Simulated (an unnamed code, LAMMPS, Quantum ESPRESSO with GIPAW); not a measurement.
# NMR parameters of a model of phosphate glass, P4K10O15, part 2 of 3

LAMMPS, the unnamed code and Quantum ESPRESSO with GIPAW; PBE.

So far: Making the glass; Relaxing the model.

## (3) Field gradients

Nuclei with spin above ½ feel the field gradient, which sets the width and offset of their lines. It is a ground-state property, so one SCF run gives it.

This step: DFT, PBE, plane waves, default PAW files, scalar-relativistic, field gradients, on the relaxed atoms.

input.yaml reads:

```yaml
crystal:
  lattice:
    - [7.8985227, 0.0, 0.0]
    - [0.0, 7.8985227, 0.0]
    - [0.0, 0.0, 7.8985227]
  atoms:
    - { symbol: P, position: [0.4889988, 0.3408511, 0.69758977] }
    - { symbol: P, position: [0.54393142, 0.69219918, 0.90957011] }
[... 21 atom lines left out ...]
    - { symbol: O, position: [0.72505283, 0.75686073, 0.89098094] }
    - { symbol: O, position: [0.41162352, 0.79159667, 0.81147836] }
    - { symbol: O, position: [0.16898492, 0.27605671, 0.08941524] }
    - { symbol: O, position: [0.61165109, 0.34568628, 0.54696507] }
    - { symbol: O, position: [0.08155417, 0.9958415, 0.41686337] }
    - { symbol: O, position: [0.54850688, 0.49757761, 0.83238861] }
  symmetry: { detect: false }
kpoints:
  mp_grid: { grid: [2, 2, 2] }
scf:
  occupations: { method: fixed }
hamiltonian:
  xc: pbe
  pseudopotentials: { kind: paw, frozen_core: stored }
output:
  forces: true
  stress: true
  efg: { quadrupole_moments_barn: { K: 0.0603, O: -0.02558 } }
```

The run is started by

```
dft run input.yaml --threads 2 --pin off --max-ram 5120MiB --backend cpu --events-out ev --progress --plain --runs-dir out
```

Output:

```text
[... set-up, SCF cycles and energies left out ...]
--- PAW observables at the nuclei: V_zz in 10²¹ V/m², potentials from the cell's mean, atoms counted from 1 ---
  atom   1  P  V_zz =    +8.446631   η = 0.1554   by run symmetry: not_imposed
            electrostatic potential = -1488.475396 V   contact ρ = none
  atom   2  P  V_zz =    +7.024252   η = 0.3172   by run symmetry: not_imposed
            electrostatic potential = -1488.343669 V   contact ρ = none
  atom   3  P  V_zz =    -0.693199   η = 0.9719   by run symmetry: not_imposed
            electrostatic potential = -1489.489873 V   contact ρ = none
  atom   4  P  V_zz =    +0.711559   η = 0.6461   by run symmetry: not_imposed
            electrostatic potential = -1489.395209 V   contact ρ = none
  atom   5  K  V_zz =    -3.808502   η = 0.7243   by run symmetry: not_imposed   C_q = -5.5530 MHz
            electrostatic potential = -2064.922835 V   contact ρ = none
  atom   6  K  V_zz =    +4.170985   η = 0.5736   by run symmetry: not_imposed   C_q = +6.0815 MHz
            electrostatic potential = -2064.593365 V   contact ρ = none
  atom   7  K  V_zz =    +3.773015   η = 0.6188   by run symmetry: not_imposed   C_q = +5.5012 MHz
            electrostatic potential = -2064.647218 V   contact ρ = none
  atom   8  K  V_zz =    -4.407155   η = 0.7140   by run symmetry: not_imposed   C_q = -6.4258 MHz
            electrostatic potential = -2065.493534 V   contact ρ = none
  atom   9  K  V_zz =    -2.329121   η = 0.4292   by run symmetry: not_imposed   C_q = -3.3960 MHz
            electrostatic potential = -2065.369657 V   contact ρ = none
  atom  10  K  V_zz =    +3.676960   η = 0.3252   by run symmetry: not_imposed   C_q = +5.3612 MHz
            electrostatic potential = -2064.776901 V   contact ρ = none
  atom  11  K  V_zz =    +1.916958   η = 0.0583   by run symmetry: not_imposed   C_q = +2.7950 MHz
            electrostatic potential = -2064.221430 V   contact ρ = none
  atom  12  K  V_zz =    -2.033373   η = 0.7914   by run symmetry: not_imposed   C_q = -2.9648 MHz
            electrostatic potential = -2064.022126 V   contact ρ = none
  atom  13  K  V_zz =    -1.496726   η = 0.9459   by run symmetry: not_imposed   C_q = -2.1823 MHz
            electrostatic potential = -2065.025602 V   contact ρ = none
  atom  14  K  V_zz =    +3.523950   η = 0.9900   by run symmetry: not_imposed   C_q = +5.1381 MHz
            electrostatic potential = -2064.647356 V   contact ρ = none
  atom  15  O  V_zz =    +9.031054   η = 0.1224   by run symmetry: not_imposed   C_q = -5.5859 MHz
            electrostatic potential = -620.849959 V   contact ρ = none
  atom  16  O  V_zz =    +8.467813   η = 0.0337   by run symmetry: not_imposed   C_q = -5.2375 MHz
            electrostatic potential = -620.718819 V   contact ρ = none
  atom  17  O  V_zz =    +8.516825   η = 0.2198   by run symmetry: not_imposed   C_q = -5.2678 MHz
            electrostatic potential = -619.887031 V   contact ρ = none
  atom  18  O  V_zz =    +8.701119   η = 0.1896   by run symmetry: not_imposed   C_q = -5.3818 MHz
            electrostatic potential = -620.406419 V   contact ρ = none
  atom  19  O  V_zz =    +8.351488   η = 0.2915   by run symmetry: not_imposed   C_q = -5.1656 MHz
            electrostatic potential = -620.312963 V   contact ρ = none
  atom  20  O  V_zz =    +8.174761   η = 0.0971   by run symmetry: not_imposed   C_q = -5.0563 MHz
            electrostatic potential = -621.005069 V   contact ρ = none
  atom  21  O  V_zz =    +8.904480   η = 0.0955   by run symmetry: not_imposed   C_q = -5.5076 MHz
            electrostatic potential = -620.673382 V   contact ρ = none
  atom  22  O  V_zz =    +8.169965   η = 0.2576   by run symmetry: not_imposed   C_q = -5.0533 MHz
            electrostatic potential = -621.036031 V   contact ρ = none
  atom  23  O  V_zz =    +8.399795   η = 0.0741   by run symmetry: not_imposed   C_q = -5.1955 MHz
            electrostatic potential = -621.027936 V   contact ρ = none
  atom  24  O  V_zz =    +8.083545   η = 0.1453   by run symmetry: not_imposed   C_q = -4.9998 MHz
            electrostatic potential = -620.249223 V   contact ρ = none
  atom  25  O  V_zz =    +7.901859   η = 0.2102   by run symmetry: not_imposed   C_q = -4.8875 MHz
            electrostatic potential = -620.198327 V   contact ρ = none
  atom  26  O  V_zz =    +8.692242   η = 0.1396   by run symmetry: not_imposed   C_q = -5.3763 MHz
            electrostatic potential = -620.793097 V   contact ρ = none
  atom  27  O  V_zz =    +8.602387   η = 0.2418   by run symmetry: not_imposed   C_q = -5.3208 MHz
            electrostatic potential = -620.234562 V   contact ρ = none
  atom  28  O  V_zz =    +8.106236   η = 0.2329   by run symmetry: not_imposed   C_q = -5.0139 MHz
            electrostatic potential = -620.793234 V   contact ρ = none
  atom  29  O  V_zz =   +14.704724   η = 0.0938   by run symmetry: not_imposed   C_q = -9.0952 MHz
            electrostatic potential = -618.641024 V   contact ρ = none
```

Elapsed: 18 s, on 2 threads of Intel Xeon at 2.30GHz, shared host; peak memory 1.1 GiB.

The largest coupling is 9.1 MHz, on O29 (bridging P-O-P).

## (4) The SCF step for GIPAW

gipaw.x reads the ground state of pw.x, so the SCF is repeated there with files that carry the core reconstruction and a tight threshold. One k-point at (¼, ¼, ¼) stands for the zone, which converges faster than Γ at the same cost.

A patched development version of Quantum ESPRESSO. The PAW files were made with ld1.x from the pslibrary 1.0.0 recipes, with GIPAW reconstruction switched on.

scf.in reads:

```
&control
  calculation = 'scf'
  prefix = 'x'
  outdir = './tmp/'
  pseudo_dir = './'
/
&system
  ibrav = 0
  nat = 29
  ntyp = 3
  ecutwfc = 50
  ecutrho = 330
  nbnd = 100
  nosym = .true.
/
&electrons
  conv_thr = 1.0d-09
  mixing_beta = 0.7
  electron_maxstep = 100
/
ATOMIC_SPECIES
  P 30.974 P.pbe-n-kjpaw_psl.1.0.0-gipaw.UPF
  K 39.098 K.pbe-spn-kjpaw_psl.1.0.0-gipaw.UPF
  O 15.999 O.pbe-n-kjpaw_psl.1.0.0-gipaw.UPF
CELL_PARAMETERS angstrom
  7.89852270 0.00000000 0.00000000
  0.00000000 7.89852270 0.00000000
  0.00000000 0.00000000 7.89852270
ATOMIC_POSITIONS crystal
  P 0.48899880 0.34085110 0.69758977
  P 0.54393142 0.69219918 0.90957011
  P 0.99076225 0.22428398 0.01773239
  P 0.02672036 0.80788986 0.43802471
  K 0.17114867 0.56970052 0.89015603
  K 0.73249994 -0.03166852 0.16968044
  K 0.25865859 0.93855874 0.12963015
  K 0.83533312 0.54801048 0.66047228
  K 0.21626326 1.04428451 0.72423165
  K 0.84068469 0.58472248 0.15299013
  K 0.40224014 0.67015918 0.47838158
  K 0.49659852 0.33203509 0.13531083
  K 0.78243185 0.03133658 0.69844442
  K 0.07548315 0.32339430 0.40715126
  O 0.85147306 0.26454639 0.15363814
  O 0.11048370 0.69618670 0.29606695
  O 0.49737186 0.66757097 0.09858086
  O 0.50503332 0.18655328 0.81192027
  O 0.30865212 0.38350232 0.64139349
  O 0.08804255 0.74377697 0.61314869
  O -0.17116040 0.79125138 0.42499997
  O 0.95404757 0.32425669 0.85284128
  O 0.98960405 0.03140933 -0.02297898
  O 0.72505283 0.75686073 0.89098094
  O 0.41162352 0.79159667 0.81147836
  O 0.16898492 0.27605671 0.08941524
  O 0.61165109 0.34568628 0.54696507
  O 0.08155417 0.99584150 0.41686337
  O 0.54850688 0.49757761 0.83238861
K_POINTS crystal
  1
  0.25 0.25 0.25 1
```

The run is started by

```
mpirun -np 4 pw.x -in scf.in > scf.out
```

Output:

```text
WARNING: with nosym the typed k points are used as they stand, and they do not fill a uniform mesh. If they are an irreducible set, use K_POINTS automatic, or type the whole mesh

     bravais-lattice index     =            0
     lattice parameter (alat)  =      14.9260  a.u.
     unit-cell volume          =    3325.3259 (a.u.)^3
     number of atoms/cell      =           29
     number of atomic types    =            3
     number of electrons       =       200.00
     number of Kohn-Sham states=          100
     kinetic-energy cutoff     =      50.0000  Ry
     charge density cutoff     =     330.0000  Ry
     scf convergence threshold =      1.0E-09
     mixing beta               =       0.7000
     number of iterations used =            8  plain     mixing
     Exchange-correlation= SLA-PW-PBX-PBC
                           (   1   4   3   4   0   0   0)
[...]
P                 5.00    30.97400     P ( 1.00)
     K                 9.00    39.09800     K ( 1.00)
     O                 6.00    15.99900     O ( 1.00)

     No symmetry found
[...]
number of k points=     1
[...]
Dense  grid:   336931 G-vectors     FFT dimensions: (  90,  90,  90)

     Smooth grid:   158715 G-vectors     FFT dimensions: (  72,  72,  72)

     Check: negative core charge=   -0.000003

     Initial potential from superposition of free atoms

     starting charge     199.8111, renormalised to     200.0000
     Starting wfcs are  156 randomized atomic wfcs

     Self-consistent Calculation

     iteration #  1     ecut=    50.00 Ry     beta= 0.70
     Davidson diagonalization with overlap
     ethr =  1.00E-02,  avg # of iterations =  2.0

     total energy              =   -1973.45480944 Ry
     estimated scf accuracy    <       8.97941365 Ry

     iteration #  2     ecut=    50.00 Ry     beta= 0.70
     Davidson diagonalization with overlap
     ethr =  4.49E-03,  avg # of iterations =  6.0

     total energy              =   -1977.77569733 Ry
     estimated scf accuracy    <      12.67407455 Ry

     iteration #  3     ecut=    50.00 Ry     beta= 0.70
     Davidson diagonalization with overlap
     ethr =  4.49E-03,  avg # of iterations =  2.0

     total energy              =   -1977.04721377 Ry
     estimated scf accuracy    <       3.25502814 Ry

     iteration #  4     ecut=    50.00 Ry     beta= 0.70
     Davidson diagonalization with overlap
     ethr =  1.63E-03,  avg # of iterations =  5.0

     total energy              =   -1979.79593060 Ry
     estimated scf accuracy    <       1.59035908 Ry

     iteration #  5     ecut=    50.00 Ry     beta= 0.70
     Davidson diagonalization with overlap
     ethr =  7.95E-04,  avg # of iterations =  1.0

     total energy              =   -1979.55458032 Ry
     estimated scf accuracy    <       1.14775611 Ry

     iteration #  6     ecut=    50.00 Ry     beta= 0.70
     Davidson diagonalization with overlap
     ethr =  5.74E-04,  avg # of iterations =  2.0

     total energy              =   -1979.56410696 Ry
     estimated scf accuracy    <       0.53701654 Ry

[...]
total energy              =   -1979.54534917 Ry
[...]
iteration # 29     ecut=    50.00 Ry     beta= 0.70
     Davidson diagonalization with overlap
     ethr =  1.98E-12,  avg # of iterations =  2.0

     total energy              =   -1979.54534917 Ry
     estimated scf accuracy    <          1.6E-09 Ry

     iteration # 30     ecut=    50.00 Ry     beta= 0.70
     Davidson diagonalization with overlap
     ethr =  7.98E-13,  avg # of iterations =  7.0

     total energy              =   -1979.54534917 Ry
     estimated scf accuracy    <          5.8E-09 Ry

     iteration # 31     ecut=    50.00 Ry     beta= 0.70
     Davidson diagonalization with overlap
     ethr =  7.98E-13,  avg # of iterations =  5.0

     End of self-consistent calculation
     [one-electron energies left out]

!    total energy              =   -1979.54534917 Ry
     total all-electron energy =    -17039.289518 Ry
     estimated scf accuracy    <          7.2E-10 Ry

     The total energy is the sum of the following terms:
     one-electron contribution =    -489.62810410 Ry
     hartree contribution      =     347.85588904 Ry
     xc contribution           =    -245.26376718 Ry
     ewald contribution        =    -726.67639049 Ry
     one-center paw contrib.   =    -865.83297644 Ry

     convergence has been achieved in  31 iterations
[...]
JOB DONE.
```

## (5) Magnetic response

A weak, long-wave magnetic field induces currents, and the field that they make at each nucleus is its shielding.

nmr.in reads:

```
&inputgipaw
  job = 'nmr'
  prefix = 'x'
  tmp_dir = './tmp/'
  restart_mode = 'from_scratch'
  verbosity = 'low'
  q_gipaw = 0.01
  spline_ps = .true.
  conv_threshold = 1.0d-12
  use_nmr_macroscopic_shape = .true.
  pawproj(1) = .true.
  pawproj(2) = .true.
  pawproj(3) = .true.
/
```

The run is started by

```
mpirun -np 4 gipaw.x -in nmr.in > nmr.out
```

Output:

```text
[banner, memory and clock lines left out]
[a note of our patched build left out]

     Parallelizing q-star over 1 images

     IMPORTANT: XC functional enforced from input :
     Exchange-correlation= PBE
                           (   1   4   3   4   0   0   0)
     Any further DFT definition will be discarded
     Please, verify this is what you really want

     Check: negative core charge=   -0.000003
[...]
projs nearly linearly dependent: l=0  n1,n2= 1, 2  s=  0.99585241
[...]
alpha_pv=     57.8788 eV

     spline_ps is .false., expect some extrapolation errors

     q-space interpolation up to    60.00 Rydberg

     GIPAW job: nmr
     NMR macroscopic correction: yes
             0.6667          0.0000          0.0000
             0.0000          0.6667          0.0000
             0.0000          0.0000          0.6667
[...]
Computing the magnetic susceptibility     isolve=0    ethr=  0.1000E-11
     Starting from scratch
     k-point #    1 of     1      pool #  1

     End of magnetic susceptibility calculation

     f-sum rule (1st term):
          -200.7697          0.0870          0.1468
             0.0929       -200.7543          0.0968
             0.1520          0.0962       -200.7870

     f-sum rule (2nd term):
            -3.6348         -0.0112         -0.0050
            -0.0107         -3.6365          0.0146
            -0.0049          0.0150         -3.6262

     f-sum rule (should be  -204.3782):
          -204.4045          0.0759          0.1418
             0.0822       -204.3908          0.1114
             0.1472          0.1112       -204.4132

[... susceptibilities left out ...]
     Contributions to the NMR chemical shifts: -------------------------------

     Macroscopic shape contribution in ppm:                    8.42
             8.4082          0.0395          0.0353
             0.0146          8.4912         -0.0706
             0.0103         -0.0624          8.3749

     Core contribution in ppm:

     Atom  1  P   pos: (  0.488999  0.340851  0.697590)  core sigma:         908.79
     Atom  2  P   pos: (  0.543931  0.692199  0.909570)  core sigma:         908.79
     Atom  3  P   pos: (  0.990762  0.224284  0.017732)  core sigma:         908.79
     Atom  4  P   pos: (  0.026720  0.807890  0.438025)  core sigma:         908.79
     Atom  5  K   pos: (  0.171149  0.569701  0.890156)  core sigma:        1193.41
     Atom  6  K   pos: (  0.732500 -0.031669  0.169680)  core sigma:        1193.41
     Atom  7  K   pos: (  0.258659  0.938559  0.129630)  core sigma:        1193.41
     Atom  8  K   pos: (  0.835333  0.548010  0.660472)  core sigma:        1193.41
     Atom  9  K   pos: (  0.216263  1.044285  0.724232)  core sigma:        1193.41
[...]
Atom 14  K   pos: (  0.075483  0.323394  0.407151)  core sigma:        1193.41
     Atom 15  O   pos: (  0.851473  0.264546  0.153638)  core sigma:         271.07
     Atom 16  O   pos: (  0.110484  0.696187  0.296067)  core sigma:         271.07
     Atom 17  O   pos: (  0.497372  0.667571  0.098581)  core sigma:         271.07
     Atom 18  O   pos: (  0.505033  0.186553  0.811920)  core sigma:         271.07
     Atom 19  O   pos: (  0.308652  0.383502  0.641393)  core sigma:         271.07
[...]
Atom 29  O   pos: (  0.548507  0.497578  0.832389)  core sigma:         271.07

     Bare contribution in ppm:

     Atom  1  P   pos: (  0.488999  0.340851  0.697590)  bare sigma:         -40.63
[...]
Atom  2  P   pos: (  0.543931  0.692199  0.909570)  bare sigma:         -41.16
[...]
Atom  3  P   pos: (  0.990762  0.224284  0.017732)  bare sigma:         -42.87
[...]
Atom  4  P   pos: (  0.026720  0.807890  0.438025)  bare sigma:         -43.14
[...]
Atom  5  K   pos: (  0.171149  0.569701  0.890156)  bare sigma:         116.23
[...]
P       4    anisotropy:     20.50    eta:    0.4314
[...]
Atom  5  K   pos: (  0.171149  0.569701  0.890156)  Total sigma:        1171.82
[...]
K       5    anisotropy:     57.89    eta:    0.1692
[...]
Atom  6  K   pos: (  0.732500 -0.031669  0.169680)  Total sigma:        1164.37
[...]
K       6    anisotropy:     73.52    eta:    0.6295
[...]
Atom  7  K   pos: (  0.258659  0.938559  0.129630)  Total sigma:        1166.46
[...]
K       7    anisotropy:    -48.77    eta:    0.5912
[...]
Atom  8  K   pos: (  0.835333  0.548010  0.660472)  Total sigma:        1118.49
[...]
K       8    anisotropy:     46.43    eta:    0.5181
[...]
Atom  9  K   pos: (  0.216263  1.044285  0.724232)  Total sigma:        1151.48
[...]
K       9    anisotropy:    -45.64    eta:    0.2720
[...]
Atom 10  K   pos: (  0.840685  0.584722  0.152990)  Total sigma:        1130.21
[...]
K      10    anisotropy:    -87.49    eta:    0.4585
[...]
Atom 11  K   pos: (  0.402240  0.670159  0.478382)  Total sigma:        1201.07
[...]
K      11    anisotropy:     27.28    eta:    0.3281
[...]
Atom 12  K   pos: (  0.496599  0.332035  0.135311)  Total sigma:        1205.35
[...]
K      12    anisotropy:     47.55    eta:    0.6010
[...]
Atom 13  K   pos: (  0.782432  0.031337  0.698444)  Total sigma:        1190.56
[...]
K      13    anisotropy:     42.77    eta:    0.5940
[...]
Atom 14  K   pos: (  0.075483  0.323394  0.407151)  Total sigma:        1184.41
[...]
K      14    anisotropy:    -45.06    eta:    0.9187
[...]
Atom 15  O   pos: (  0.851473  0.264546  0.153638)  Total sigma:         105.89
[...]
O      15    anisotropy:    -32.72    eta:    0.2643
[...]
Atom 16  O   pos: (  0.110484  0.696187  0.296067)  Total sigma:         105.32
[...]
O      16    anisotropy:    -21.03    eta:    0.3843
[...]
Atom 17  O   pos: (  0.497372  0.667571  0.098581)  Total sigma:         127.69
[...]
O      17    anisotropy:     42.95    eta:    0.9404
[...]
Atom 18  O   pos: (  0.505033  0.186553  0.811920)  Total sigma:         124.57
[...]
O      18    anisotropy:     43.72    eta:    0.7759
[...]
Atom 19  O   pos: (  0.308652  0.383502  0.641393)  Total sigma:         121.44
[...]
O      19    anisotropy:     66.58    eta:    0.3009
[...]
Atom 20  O   pos: (  0.088043  0.743777  0.613149)  Total sigma:         108.20
[...]
O      20    anisotropy:     34.49    eta:    0.3173
[...]
Atom 21  O   pos: ( -0.171160  0.791251  0.425000)  Total sigma:         115.36
[...]
O      21    anisotropy:    -41.37    eta:    0.5082
[...]
Atom 22  O   pos: (  0.954048  0.324257  0.852841)  Total sigma:         120.48
[...]
O      22    anisotropy:     75.68    eta:    0.2901
[...]
Atom 23  O   pos: (  0.989604  0.031409 -0.022979)  Total sigma:         109.90
[...]
O      23    anisotropy:    -36.86    eta:    0.6021
[...]
Atom 24  O   pos: (  0.725053  0.756861  0.890981)  Total sigma:         117.82
[...]
O      24    anisotropy:     33.57    eta:    0.4676
[...]
Atom 25  O   pos: (  0.411624  0.791597  0.811478)  Total sigma:         125.22
[...]
O      25    anisotropy:     67.69    eta:    0.1736
[...]
Atom 26  O   pos: (  0.168985  0.276057  0.089415)  Total sigma:         121.42
[...]
O      26    anisotropy:     41.83    eta:    0.1852
[...]
Atom 27  O   pos: (  0.611651  0.345686  0.546965)  Total sigma:         127.69
[...]
Atom 28  O   pos: (  0.081554  0.995841  0.416863)  Total sigma:         117.78
[...]
O      28    anisotropy:     37.71    eta:    0.3578
[...]
Atom 29  O   pos: (  0.548507  0.497578  0.832389)  Total sigma:         120.36
[...]
O      29    anisotropy:     81.21    eta:    0.3971
[...]
```

This build of gipaw.x prints that it isn't audited and that its numbers are no references by themselves.

The f-sum rule, a check on cutoff and mesh, is missed by at most 0.035 electrons on its diagonal, or 0.001 an atom. Its off-diagonal terms don't vanish on a single k-point.

(Continued in part 3 of 3.)

[Banner, clock, file and message-heading lines were taken out of the pw.x and gipaw.x logs.]

[Logs are printed without paths, hosts, clocks, repeated set-up lines and the standing remarks that a program may print on its own settings, such as how far it seeks lower states.]

[Hosts, paths, dates, database ids (printed as entryN), source tags and the programs' standing remarks are cut or masked in the printed files.]

[Where a shifted k mesh is named, it is that of the shielding runs; field gradients and relaxations by the unnamed code can have run on the unshifted mesh.]

[This study's Quantum ESPRESSO runs used a patched development version (8.0dev).]
